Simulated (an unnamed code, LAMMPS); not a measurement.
# Gaps and forces of glassy 57SiO2-27Al2O3-16BaO (mol %) (149 atoms) up the ladder of functionals, part 2 of 2

What does exact exchange change in glassy 57SiO2-27Al2O3-16BaO (mol %) (149 atoms)?

unnamed code; Kohn-Sham DFT, PBE, PAW (set soft_2), plane waves.

The cell: 25 Si, 24 Al, 7 Ba and 93 O. The quench rate of 25 K/ps is orders of magnitude faster than experiment. The network of bonds at the start is that of the classical potential that made the cell. Sampling is at Γ alone, for a cell whose shortest periodic width is 12 Å. No spin–orbit coupling is included.

So far, gap on the k-mesh (eV): step 11 (what the reference run shows) 3.67. Also density (g/cm³): step 11 3.40.

## (12) Structure statistics

These statistics describe the geometry on which the runs were made.

Density 3.40 g/cm³, 12.45 Å³ an atom.

Pair distribution functions g(r), in bins of 0.2 Å:

```csv
r (Å),total,O-O,O-Si,O-Al,O-Ba,Si-Si,Si-Al
1.50,1.03,0.00,4.92,0.00,0.00,0.00,0.00
1.70,2.85,0.00,7.18,6.71,0.00,0.00,0.00
1.90,0.63,0.00,0.00,3.16,0.00,0.00,0.00
2.10,0.10,0.00,0.07,0.44,0.00,0.00,0.00
2.30,0.04,0.00,0.00,0.18,0.00,0.00,0.00
2.50,0.77,1.86,0.00,0.16,0.17,0.00,0.00
2.70,1.52,3.45,0.09,0.14,1.84,0.00,0.00
2.90,1.38,2.07,0.22,0.55,2.98,1.09,2.03
3.10,1.06,0.93,0.62,0.61,1.30,2.71,4.09
3.30,1.06,0.83,1.07,0.88,1.13,1.34,2.29
3.50,0.97,0.71,1.13,1.29,0.65,0.60,0.71
3.70,0.94,0.60,1.25,1.40,0.67,0.17,0.80
3.90,1.08,0.53,1.67,1.62,1.03,1.10,0.73
4.10,1.07,0.60,1.60,1.47,0.80,0.83,0.80
4.30,1.17,0.73,1.62,1.73,0.79,1.54,1.32
4.50,1.00,0.99,0.88,1.03,0.79,0.93,1.29
4.70,0.89,1.17,0.71,0.69,1.12,0.86,0.55
4.90,0.89,1.32,0.56,0.51,0.94,0.58,0.72
5.10,1.03,1.48,0.44,0.74,1.31,1.56,0.80
5.30,1.02,1.25,0.83,0.67,1.50,1.35,0.84
5.50,0.95,1.12,0.92,0.75,0.75,1.18,0.93
5.70,0.95,0.90,1.07,1.03,0.70,0.80,0.99
5.90,1.00,0.82,1.17,1.06,0.82,0.89,1.66
```

Bonds by pair of elements; cutoffs follow the first minimum of g(r), held within bounds set by covalent radii, and pairs that aren't listed don't count as bonded:

```csv
pair A-B,cutoff (Å),bonds,mean length (Å),spread (Å),shortest (Å),B about A,A about B
O-Si,2.02,100,1.62,0.055,1.51,1.07,4
O-Al,2.33,100,1.79,0.123,1.62,1.07,4.17
O-Ba,3.29,49,2.91,0.167,2.6,0.527,7
```

The cutoff for O-Ba falls short of the minimum of g(r), so counts run low and odd coordinations can be artefacts.

How many atoms have how many bonded neighbours:

```csv
element,mean,2,3,4,5,6,7,8,9
Al,4.17,0,0,20,4,0,0,0,0
Ba,7,0,0,0,1,1,3,1,1
O,2.68,39,45,9,0,0,0,0,0
Si,4,0,0,25,0,0,0,0,0
```

Oxygen atoms by the number of network formers (Si, P, Ge, B, Al, As, Ga) bound to them:

```csv
network formers bound to O,O atoms,per cent
0,0,0
1,7,7.5
2,65,69.9
3,21,22.6
```

Network units: each former by its oxygen neighbours and how many of them bridge to another former:

```csv
former,O neighbours,bridging O,atoms
Si,4,3,7
Si,4,4,18
Al,4,4,20
Al,5,5,4
```

Rings of the network by King's shortest-path rule, up to 12 atoms, one path for each pair of neighbours; H, halogens, alkali and alkaline-earth atoms are left out, and the last column divides by all other atoms, bonded or not:

```csv
ring size (atoms),rings,per network atom
4,2,0.014
6,13,0.092
8,29,0.204
10,36,0.254
12,37,0.261
```

First main peaks of g(r), for some of the pairs, lie near 2.7 Å (O-O), 1.6 Å (O-Si), 1.8 Å (O-Al), 2.9 Å (O-Ba), 3.1 Å (Si-Si) and 3.1 Å (Si-Al). 70 % of the oxygens bridge two formers (Si and Al) and 8 % are non-bridging; 23 % join three. The commonest Si unit has 4 oxygens, 4 of them shared with other formers (18 of 25 atoms). Rings of 12 atoms are the most common (32 % of those counted); sizes run from 4 to 12, where the search stops.

A closer look about O62, picked at random: 16 atoms, nearest first, numbered in the order of the input, with positions taken from that point.

```csv
atom,x,y,z,distance (Å),bonds,Löwdin charge (e),Fx,Fy,Fz (eV/Å)
O62,0.00,0.00,0.00,0.00,4,-0.85,1.18,-1.06,1.18
Al29,-1.68,-0.14,-0.54,1.77,4,1.34,0.00,-0.28,-1.65
Al26,0.97,1.49,-0.37,1.82,5,1.30,-0.10,0.79,0.42
Al27,0.25,-1.82,0.49,1.91,4,1.28,1.73,-0.44,1.32
O98,-1.47,0.08,-2.24,2.68,3,-0.94,0.79,-1.31,0.08
O72,-0.77,-1.69,1.99,2.72,3,-0.88,2.27,1.92,-1.35
O88,-2.43,1.26,0.13,2.74,3,-0.87,-2.14,-0.82,-0.80
O145,2.27,1.49,0.88,2.86,4,-0.95,-0.68,-0.78,0.20
O147,-0.14,-2.74,-0.85,2.87,2,-0.84,-0.96,-1.09,-1.26
O148,-0.17,2.28,-1.81,2.91,3,-0.78,1.21,-2.77,0.44
O149,-0.10,2.85,0.98,3.02,3,-0.78,-0.70,-1.29,-0.22
O108,-2.63,-1.51,-0.11,3.03,2,-0.83,1.49,0.45,0.84
O119,2.19,1.41,-1.72,3.12,3,-0.80,-1.05,-0.21,-0.47
Ba56,0.71,0.36,3.09,3.19,6,1.91,-0.26,0.47,0.81
Al46,-1.85,2.27,1.33,3.21,4,1.34,1.06,1.76,1.79
O121,2.34,-1.93,-1.22,3.27,2,-0.89,0.82,-0.58,-0.42
```

The column of bonds counts only the pairs O-Si within 2.02 Å, O-Al within 2.33 Å, O-Ba within 3.29 Å; other neighbours, such as metal atoms beside each other in a compound, aren't counted, and periodic images can show an atom twice.

## (13) Outcome

| Property | Result |
| --- | --- |
| free energy per atom | -828.1050 eV/atom |
| pressure | 7.189 GPa |
| r.m.s. force component | 1.214 eV/Å |
| gap (highest filled to lowest empty level) | 3.668 eV |
| wall time of the 6 DFT runs | 13 min |

In words: In order of size, the gap is 3.50 eV (LDA), 3.56 eV (PBEsol), 3.67 eV (PBE), 4.28 eV (r2SCAN) and 5.33 eV (HSE06). Among the changes of functional, dispersion, potentials or spin set against this reference that can be judged, functional HSE06 moves the forces most, by 160 meV/Å r.m.s. (13 %). Left aside here: hamiltonian.dispersion = "d3bjatm", hamiltonian.xc = "r2scan", scf.occupations.method = "fermi_dirac" and scf.occupations.width = 0.15 (132 meV/Å). The gap changes by +1.66 eV with HSE06 (besides, the exchange-correlation grid changes).

Between filled and empty levels lie 3.67 eV (at Γ alone); a semilocal functional tends to put such gaps too low. In a disordered cell it changes from sample to sample, and tail or defect levels can set it. 70 % of the oxygens bridge two formers (Si and Al) and 8 % are non-bridging; 23 % join three.

Caveats: The force components of 1.2 eV/Å r.m.s. hold both thermal displacement and the mismatch between the potential that made the cell and DFT. The pressure of 7.2 GPa is that of one thermal frame, in which the classical model's bond lengths enter as well as the volume, without the kinetic term.

Measured cost of this study's runs, whether or not they are used above (Ba7Al24Si25O93, 149 atoms), on shared hosts:

| program | run | level | k-mesh | cutoff | hardware | wall time |
| --- | --- | --- | --- | --- | --- | --- |
| unnamed code | SCF and DOS | PBE | 1×1×1 | 420 eV | 4 threads of Intel Xeon Platinum 8488C (Sapphire Rapids) | 32 s |
| unnamed code | SCF and DOS | HSE06 | 1×1×1 | 420 eV | 4 threads of Intel Xeon Platinum 8488C (Sapphire Rapids) | 9.3 min |
| unnamed code | SCF and DOS | r2SCAN | 1×1×1 | 500 eV | 4 threads of Intel Xeon Platinum 8488C (Sapphire Rapids) | 59 s |
| unnamed code | SCF and DOS | LDA | 1×1×1 | 420 eV | 4 threads of Intel Xeon Platinum 8488C (Sapphire Rapids) | 31 s |
| unnamed code | SCF and DOS | PBEsol | 1×1×1 | 420 eV | 4 threads of Intel Xeon Platinum 8488C (Sapphire Rapids) | 32 s |
| unnamed code | SCF and DOS | r2SCAN+D3(BJ) | 1×1×1 | 500 eV | 4 threads of Intel Xeon Platinum 8488C (Sapphire Rapids) | 63 s |

[Logs are printed without paths, hosts, clocks, repeated set-up lines and the standing remarks that a program may print on its own settings, such as how far it seeks lower states.]

[Hosts, paths, dates, database ids (printed as entryN), source tags and the programs' standing remarks are cut or masked in the printed files.]
